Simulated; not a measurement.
# NaSrH3 (model cell, started as cubic perovskite with Sr in the octahedra): following an unstable mode, part 2 of 3

Which phase does NaSrH3 (model cell, started as cubic perovskite with Sr in the octahedra) fall into along its unstable mode, and how much energy does it gain?

DFT PBEsol, scalar-relativistic, plane waves, PAW; PAW set soft_1.

So far, highest frequency on the path or at a solved wavevector (cm⁻¹): step 2 (phonons on a q mesh) 1354. Also lowest frequency on the path (cm⁻¹): step 2 -494.

The structure was built from a prototype and need not be the compound's stable phase.

### Step 4. The mode frozen in, largest atomic shift 0.6 Å

The atoms are moved along the unstable eigenvector, the largest shift by 0.6 Å, with the cell fixed.

File input.yaml:

```yaml
crystal:
  lattice:
    - [0.0, -4.6424375156, -4.6424375156]
    - [0.0, -4.6424375156, 4.6424375156]
    - [-9.2848750312, -4.6424375156, 0.0]
  atoms:
    - { symbol: Na, position: [0.0, 0.0, 0.0] }
    - { symbol: Na, position: [0.5, 0.5, 0.0] }
    - { symbol: Na, position: [0.75, 0.75, 0.5] }
    - { symbol: Na, position: [0.25, 0.25, 0.5] }
    - { symbol: Sr, position: [0.375, 0.875, 0.25] }
    - { symbol: Sr, position: [0.875, 0.375, 0.25] }
    - { symbol: Sr, position: [0.125, 0.625, 0.75] }
    - { symbol: Sr, position: [0.625, 0.125, 0.75] }
    - { symbol: H, position: [0.1896212252, 0.1896212252, 0.25] }
    - { symbol: H, position: [0.5603787748, 0.5603787748, 0.25] }
    - { symbol: H, position: [0.8103787748, 0.8103787748, 0.75] }
    - { symbol: H, position: [0.4396212252, 0.4396212252, 0.75] }
    - { symbol: H, position: [0.0603787748, 0.6896212252, 0.25] }
    - { symbol: H, position: [0.6896212252, 0.0603787748, 0.25] }
    - { symbol: H, position: [0.9396212252, 0.3103787748, 0.75] }
    - { symbol: H, position: [0.3103787748, 0.9396212252, 0.75] }
    - { symbol: H, position: [0.25, 0.75, 0.5] }
    - { symbol: H, position: [0.75, 0.25, 0.5] }
    - { symbol: H, position: [0.0, 0.5, 1.0] }
    - { symbol: H, position: [0.5, 0.0, 1.0] }
kpoints:
  mp_grid: { grid: [4, 4, 4] }
hamiltonian:
  xc: pbesol
  pseudopotentials: { kind: paw, paw: { folder: soft_1 }, xc_functional: pbe }
scf:
  occupations: { method: gaussian, width: 0.02 }
output:
  forces: true
  stress: true
  eigenvalues: true
```

Started as:

```console
dft run input.yaml --threads 4 --pin off --max-ram 16384MiB --backend cpu --events-out ev --progress --plain --runs-dir out
```

Numbers of over 12 decimals in the logs are rounded to 6 here.

Log:

```text
[...]
Crystal: 20 atoms, lattice volume = 400.219 Å³
Basis set: ecut = 420 eV, 7815 PW (Γ), exchange–correlation on 90×90×144 points (8 copies of the dense FFT grid, shifted against one another)
Bands: 64, of which v1, the nominal top of the filled ones, is band 44 counted from 1 (43 counted from 0)
Symmetry: 16 space group operations
[...]
k-points: 13 of 64
[...]
k-point 0: bands = [... 40 lower, 0.9771, 0.9771, 0.9885, 0.9885, 3.7518, 3.9009, 4.6632, 4.6632, ... 5 higher]
  k-point 1: bands = [... 40 lower, 0.8831, 0.8831, 1.1005, 1.1005, 3.6397, 4.0912, 4.1000, 4.1000, ... 5 higher]
  k-point 2: bands = [... 40 lower, 0.8459, 1.0440, 1.1565, 1.1565, 3.5833, 3.8901, 3.8901, 4.2455, ... 5 higher]
  k-point 12: bands = [... 40 lower, 0.4546, 0.4546, 0.6641, 0.6641, 3.2015, 3.2015, 4.7785, 4.7785, ... 5 higher]
[key lines of the parts left out:]
SCF converged after 8 iterations
Free energy (F): -20063.957556 eV
Fermi energy:    2.049570 eV
P = ⅓ Tr σ = -0.9385 GPa (-9.385 kbar)
```

The job ended after 4.4 s (4 threads of Arm Neoverse V2, shared host; peak memory 0.93 GiB; 17 s of CPU time).

This step gave:

```
pressure                         : -0.9385 GPa
gap on the k-mesh                : 1.786 eV
energy from the undistorted cell : -43.65 meV/atom
```

The energy, extrapolated to zero smearing, is -43.65 meV/atom against the undistorted cell.

The run ends at a pressure of -0.94 GPa, with forces up to 0.21 eV/Å.

### Step 5. Energy along the mode, all amplitudes (two of the runs are shown above)

An imaginary frequency means negative curvature, so the energy should fall and then rise again as anharmonic terms take over.

Numbers from this step:

```
depth at the lowest point sampled  : 43.65 meV/atom
largest atomic shift at that point : 0.6 Å
```

Energy from the parent against largest atomic shift:

```csv
largest atomic shift (Å),energy from the parent (meV/atom)
0.000,0
0.040,-0.285
0.080,-1.13
0.140,-3.43
0.220,-8.21
0.320,-16.4
0.450,-29.2
0.600,-43.6
```

Displacement at unit largest shift by atom:

```
atom  x (Å)  y (Å)  z (Å)  size
 Na1   0.00   0.00   0.00  0.00
 Na2   0.00   0.00   0.00  0.00
 Na3   0.00   0.00   0.00  0.00
 Na4   0.00   0.00   0.00  0.00
 Sr5   0.00   0.00   0.00  0.00
 Sr6   0.00   0.00   0.00  0.00
 Sr7   0.00   0.00   0.00  0.00
 Sr8   0.00   0.00   0.00  0.00
  H9   0.00  -1.00   0.00  1.00
 H10   0.00   1.00   0.00  1.00
 H11   0.00   1.00   0.00  1.00
 H12   0.00  -1.00   0.00  1.00
 H13   0.00   0.00   1.00  1.00
 H14   0.00   0.00  -1.00  1.00
 H15   0.00   0.00  -1.00  1.00
 H16   0.00   0.00   1.00  1.00
 H17   0.00   0.00   0.00  0.00
 H18   0.00   0.00   0.00  0.00
 H19   0.00   0.00   0.00  0.00
 H20   0.00   0.00   0.00  0.00
```

The lowest of the steps tried is the last one, at 0.6 Å, 43.6 meV/atom below the parent; the bottom of the well need not coincide with a step.

### Step 6. Relaxation from the frozen mode

Starting from the lowest point found, all atoms and the cell are let go, so that strain and other modes of the same symmetry can join in.

Changes to input.yaml since step 4:

```diff
@@ -32,3 +32,3 @@
 scf:
-  occupations: { method: gaussian, width: 0.02 }
+  occupations: { method: fixed }
 output:
@@ -37 +37,10 @@
   eigenvalues: true
+  write_density: true
+  write_potential: true
+  elf: true
+  volumetric_format: npy
+relax:
+  adjacent_minimum: "off"
+  f_tol: 0.002
+  max_steps: 120
+  cell: { stress_tol: 0.03 }
```

Log:

```text
[...]
Crystal: 20 atoms, lattice volume = 400.219 Å³
Basis set: ecut = 420 eV, 7815 PW (Γ), exchange–correlation on 90×90×144 points (8 copies of the dense FFT grid, shifted against one another)
Bands: 64, of which v1, the nominal top of the filled ones, is band 44 counted from 1 (43 counted from 0)
Symmetry: 16 space group operations
[...]
k-points: 13 of 64
[...]
SCF iter   1: F=—  HF=-20069.111795 eV  |F-HF|=—  |Δ(HF+E_count)|=         —  Δρ=5.02e-2  dr2=1.42e1  ethr=3.10e-3  ⟨swp⟩=5.9  Hψ=3114  notcnv=0  defer=212
[...]
SCF iter   8: F=-20063.957556 eV  HF=-20063.957556 eV  |F-HF|=1.77e-8  |Δ(HF+E_count)|=   3.55e-7  Δρ=1.98e-6  dr2=2.20e-8  ethr=1.14e-10  ⟨swp⟩=29.8  Hψ=10174  notcnv=0
SCF 1 converged in 8 iterations: F = -20063.957556 eV  dr2 = 2.20e-8
[...]
relax step   1: F+E_penalty+E_count = -20063.95755631 eV  Δ(F+E_penalty+E_count) = +0.000e0 eV  max|allowed force component| = 2.147e-1 eV/Å  Δτ_max = 0.0000 Å  P = -0.939 GPa  Ω = 400.219 Å³  (8 SCF iters, dr2 threshold 1.00e-7 eV, accepted)
Crystal: 20 atoms, lattice volume = 382.389 Å³
Basis set: ecut = 420 eV, 7439 PW (Γ), exchange–correlation on 90×90×144 points (8 copies of the dense FFT grid, shifted against one another)
[...]
iter 1 solved again at ethr=3.77e-4 eV; its pass at ethr=3.10e-3 eV (dr2=3.32e-1 eV) is discarded
[...]
SCF iter   6: F=-20064.293176 eV  HF=-20064.293176 eV  |F-HF|=3.47e-7  |Δ(HF+E_count)|=   2.81e-6  Δρ=9.65e-6  dr2=4.07e-7  ethr=2.27e-9  ⟨swp⟩=24.7  Hψ=9914  notcnv=0
the search or the solves at the SCF's close seem to have found levels that the self-consistency loop had missed (the run counts 1). By its estimate they hold under 1e-12 electrons; where the run keeps them, the occupations were computed again with them
SCF 2 converged in 6 iterations: F = -20064.293176 eV  dr2 = 4.07e-7
relax step   2: F+E_penalty+E_count = -20064.29317632 eV  Δ(F+E_penalty+E_count) = -3.356e-1 eV  max|allowed force component| = 8.828e-2 eV/Å  Δτ_max = 0.1949 Å  P = -0.537 GPa  Ω = 382.389 Å³  energy of the carried Pulay correction = +4.552e-3 eV  (6 SCF iters, dr2 threshold 2.00e-6 eV, accepted)
Crystal: 20 atoms, lattice volume = 363.862 Å³
Basis set: ecut = 420 eV, 7103 PW (Γ), exchange–correlation on 90×90×144 points (8 copies of the dense FFT grid, shifted against one another)
[...]
SCF iter   6: F=-20064.329680 eV  HF=-20064.329680 eV  |F-HF|=1.11e-7  |Δ(HF+E_count)|=   2.42e-6  Δρ=6.05e-6  dr2=1.53e-7  ethr=1.41e-9  ⟨swp⟩=25.8  Hψ=9731  notcnv=0
SCF 3 converged in 6 iterations: F = -20064.329680 eV  dr2 = 1.53e-7
relax step   3: F+E_penalty+E_count = -20064.32968030 eV  Δ(F+E_penalty+E_count) = -3.650e-2 eV  max|allowed force component| = 7.488e-2 eV/Å  Δτ_max = 0.1344 Å  P = +0.275 GPa  Ω = 363.862 Å³  energy of the carried Pulay correction = +9.508e-3 eV  (6 SCF iters, dr2 threshold 1.24e-6 eV, accepted)
[...]
relax step   4: F+E_penalty+E_count = -20064.34525386 eV  Δ(F+E_penalty+E_count) = -1.557e-2 eV  max|allowed force component| = 2.960e-2 eV/Å  Δτ_max = 0.0676 Å  P = +0.190 GPa  Ω = 367.943 Å³  energy of the carried Pulay correction = +8.396e-3 eV  (5 SCF iters, dr2 threshold 5.42e-7 eV, accepted)
[...]
relax step   5: F+E_penalty+E_count = -20064.34673570 eV  Δ(F+E_penalty+E_count) = -1.482e-3 eV  max|allowed force component| = 1.382e-2 eV/Å  Δτ_max = 0.0173 Å  P = -0.117 GPa  Ω = 371.661 Å³  energy of the carried Pulay correction = +7.393e-3 eV  (6 SCF iters, dr2 threshold 1.57e-7 eV, accepted)
[...]
relax step   6: F+E_penalty+E_count = -20064.34789343 eV  Δ(F+E_penalty+E_count) = -1.158e-3 eV  max|allowed force component| = 1.273e-4 eV/Å  Δτ_max = 0.0020 Å  P = -0.004 GPa  Ω = 369.991 Å³  energy of the carried Pulay correction = +7.842e-3 eV  (5 SCF iters, dr2 threshold 4.94e-8 eV, accepted)
[...]
SCF iter   5: F=-20064.341743 eV  HF=-20064.341743 eV  |F-HF|=1.46e-11  |Δ(HF+E_count)|=   1.38e-9  Δρ=7.12e-8  dr2=1.85e-11  ethr=1.00e-12  ⟨swp⟩=27.7  Hψ=9106  notcnv=0
SCF 7 converged in 5 iterations: F = -20064.341743 eV  dr2 = 1.85e-11
relax step   7: F+E_penalty+E_count = -20064.34174307 eV  Δ(F+E_penalty+E_count) = +6.150e-3 eV  max|allowed force component| = 1.636e-4 eV/Å  Δτ_max = 0.0000 Å  P = -0.020 GPa  Ω = 369.991 Å³  stress off target by 2.39e-2 GPa  SCF on the basis re-selected at this cell (its energy is not comparable with the rows above)  (5 SCF iters)
basis re-selected at this cell: Δ(F+E_penalty+E_count) = +6.150e-3 eV, ΔP = -0.016 GPa vs the last step (what re-selecting the basis moved, of the pressure what is left beyond the Pulay correction that the steps carried, after the strain that the cell walked since its last selection, with what the two solves' SCF thresholds leave and, on support functions, any second-order correction that the steps lacked; it is no m [...]
SCF converged after 5 iterations
Free energy (F): -20064.341743 eV
[...]
Internal energy: -20064.341743 eV  (E = F + TS)
E sigma→0 (E₀):  -20064.341743 eV
Fermi energy:    1.859495 eV
[...]
--- Forces (eV/Å), atoms counted from 1 ---
  atom   1  Na     0.00000000     0.00000000    -0.00000000
  atom   2  Na     0.00000000     0.00000000    -0.00000000
  atom   3  Na     0.00000000    -0.00000000     0.00000000
  atom   4  Na    -0.00000000     0.00000000    -0.00000000
  atom   5  Sr     0.00001971     0.00000000     0.00000000
  atom   6  Sr     0.00001971    -0.00000000     0.00000000
  atom   7  Sr    -0.00001971     0.00000000     0.00000000
  atom   8  Sr    -0.00001971    -0.00000000     0.00000000
  atom   9  H     -0.00014241     0.00016356     0.00000000
  atom  10  H     -0.00014241    -0.00016356    -0.00000000
  atom  11  H      0.00014241    -0.00016356     0.00000000
  atom  12  H      0.00014241     0.00016356     0.00000000
  atom  13  H     -0.00014241    -0.00000000    -0.00016356
  atom  14  H     -0.00014241     0.00000000     0.00016356
  atom  15  H      0.00014241     0.00000000     0.00016356
  atom  16  H      0.00014241    -0.00000000    -0.00016356
  atom  17  H     -0.00000000     0.00000000     0.00000000
  atom  18  H      0.00000000    -0.00000000     0.00000000
  atom  19  H     -0.00000000     0.00000000    -0.00000000
  atom  20  H      0.00000000    -0.00000000     0.00000000
  max |Σ_I F_I| component: 8.67e-19 eV/Å
--- Stress (GPa, compression-positive) ---
       -0.013618       0.000000      -0.000000
        0.000000      -0.023928       0.000000
       -0.000000       0.000000      -0.023928
  P = ⅓ Tr σ = -0.0205 GPa (-0.205 kbar)
--- Band table (eV; the first three rows and the last of 13) ---
  k-point 0: bands = [... 40 lower, 1.6708, 1.6708, 1.6865, 1.6865, 4.5168, 4.8073, 5.0467, 5.0467, ... 16 higher]
  k-point 1: bands = [... 40 lower, 1.5778, 1.5778, 1.8003, 1.8003, 4.4930, 4.4930, 4.5118, 4.8538, ... 16 higher]
  k-point 2: bands = [... 40 lower, 1.5406, 1.5406, 1.8595, 1.8595, 4.2811, 4.2811, 4.5038, 4.9137, ... 16 higher]
  k-point 12: bands = [... 40 lower, 0.9678, 0.9678, 1.0876, 1.0876, 3.5659, 3.5659, 5.2348, 5.2348, ... 16 higher]
--- Relaxed structure (6 steps of the walk, 6 accepted, 1 SCFs on fresh bases) ---
  F+E_penalty+E_count = -20064.34174307 eV   max|allowed force component| = 1.636e-4 eV/Å   (the final SCF, on the basis selected at the relaxed cell)
  cell:  # Å, volume = 369.9906 Å³
    - [0, -4.500220, -4.500220]
    - [0, -4.500220, 4.500220]
    - [-9.134678, -4.500220, 0]
  atoms:
    - { symbol: Na, position: [-5.815185234948704e-19, -5.815185234948704e-19, 0] }
    - { symbol: Na, position: [0.500000, 0.500000, 0] }
    - { symbol: Na, position: [0.750000, 0.750000, 0.5] }
    - { symbol: Na, position: [0.250000, 0.250000, 0.5] }
    - { symbol: Sr, position: [0.374891, 0.874891, 0.250219] }
    - { symbol: Sr, position: [0.874891, 0.374891, 0.250219] }
    - { symbol: Sr, position: [0.125109, 0.625109, 0.749781] }
    - { symbol: Sr, position: [0.625109, 0.125109, 0.749781] }
    - { symbol: H, position: [0.219312, 0.219312, 0.250471] }
    - { symbol: H, position: [0.530217, 0.530217, 0.250471] }
    - { symbol: H, position: [0.780688, 0.780688, 0.749529] }
    - { symbol: H, position: [0.469783, 0.469783, 0.749529] }
    - { symbol: H, position: [0.030217, 0.719312, 0.250471] }
    - { symbol: H, position: [0.719312, 0.030217, 0.250471] }
    - { symbol: H, position: [0.969783, 0.280688, 0.749529] }
    - { symbol: H, position: [0.280688, 0.969783, 0.749529] }
    - { symbol: H, position: [0.250000, 0.750000, 0.5] }
    - { symbol: H, position: [0.750000, 0.250000, 0.5] }
    - { symbol: H, position: [5.551115123125783e-17, 0.500000, 1.0] }
    - { symbol: H, position: [0.500000, 5.551115123125783e-17, 1.0] }
```

Run time: 36 s. Hardware: 4 threads; peak memory 0.95 GiB; 2.3 min of CPU time.

Step by step:

```csv
step,energy less that of the first step (eV),largest force component (eV/Å),pressure (GPa),volume (Å³)
1,0.0000,0.2147,-0.94,400.22
2,-0.3356,0.0883,-0.54,382.39
3,-0.3721,0.0749,0.27,363.86
4,-0.3877,0.0296,0.19,367.94
5,-0.3892,0.0138,-0.12,371.66
6,-0.3903,0.0001,0.00,369.99
7*,-0.3842,0.0002,-0.02,369.99
```

Relaxation steps marked * repeat the geometry before them on a plane-wave basis chosen anew for their cell, so energy and pressure can jump there.

Forces are held to the 16 operations that the run works with; a distortion that breaks them can't arise in this run.

```
conventional cell, symmetrised  before   after  change
                         a (Å)   6.565   6.364  -3.1 %
                         b (Å)   6.565   6.364  -3.1 %
                         c (Å)  18.570  18.269  -1.6 %
              volume (Å³/atom)   20.01   18.50  -7.6 %
```

The atoms that moved most (Å, as changes of fractional coordinates times the final cell):

```
atom      dx      dy      dz  length
 H12   0.004  -0.269   0.000   0.269
 H16   0.004   0.000   0.269   0.269
 H13  -0.004   0.000   0.269   0.269
  H9  -0.004  -0.269   0.000   0.269
 H15   0.004   0.000  -0.269   0.269
 H14  -0.004   0.000  -0.269   0.269
 H10  -0.004   0.269   0.000   0.269
 H11   0.004   0.269   0.000   0.269
```

Final coordinates:

```xyz
20
Lattice="0.0000 -4.5002 -4.5002 0.0000 -4.5002 4.5002 -9.1347 -4.5002 0.0000" Properties=species:S:1:pos:R:3 pbc="T T T"
Na    0.0000    0.0000    0.0000
Na    0.0000   -4.5002    0.0000
Na   -4.5673   -9.0004    0.0000
Na   -4.5673   -4.5002    0.0000
Sr   -2.2857   -6.7503    2.2501
Sr   -2.2857   -6.7503   -2.2501
Sr   -6.8490   -6.7503    2.2501
Sr   -6.8490   -6.7503   -2.2501
H    -2.2880   -3.1011    0.0000
H    -2.2880   -5.8994    0.0000
H    -6.8467  -10.3996    0.0000
H    -6.8467   -7.6013    0.0000
H    -2.2880   -4.5002    3.1011
H    -2.2880   -4.5002   -3.1011
H    -6.8467   -9.0004   -3.1011
H    -6.8467   -9.0004    3.1011
H    -4.5673   -6.7503    2.2501
H    -4.5673   -6.7503   -2.2501
H    -9.1347   -6.7503    2.2501
H    -9.1347   -6.7503   -2.2501
```

This step gave:

```yaml
pressure: -0.02049 GPa
gap_on_the_k_mesh: 1.441 eV
volume_per_atom: 18.50 Å³
```

[end of part 2 of 3]

[Logs are printed without paths, hosts, clocks, repeated set-up lines and the standing remarks that a program may print on its own settings, such as how far it seeks lower states.]

[Hosts, paths, dates, database ids (printed as entryN), source tags and the programs' standing remarks are cut or masked in the printed files.]
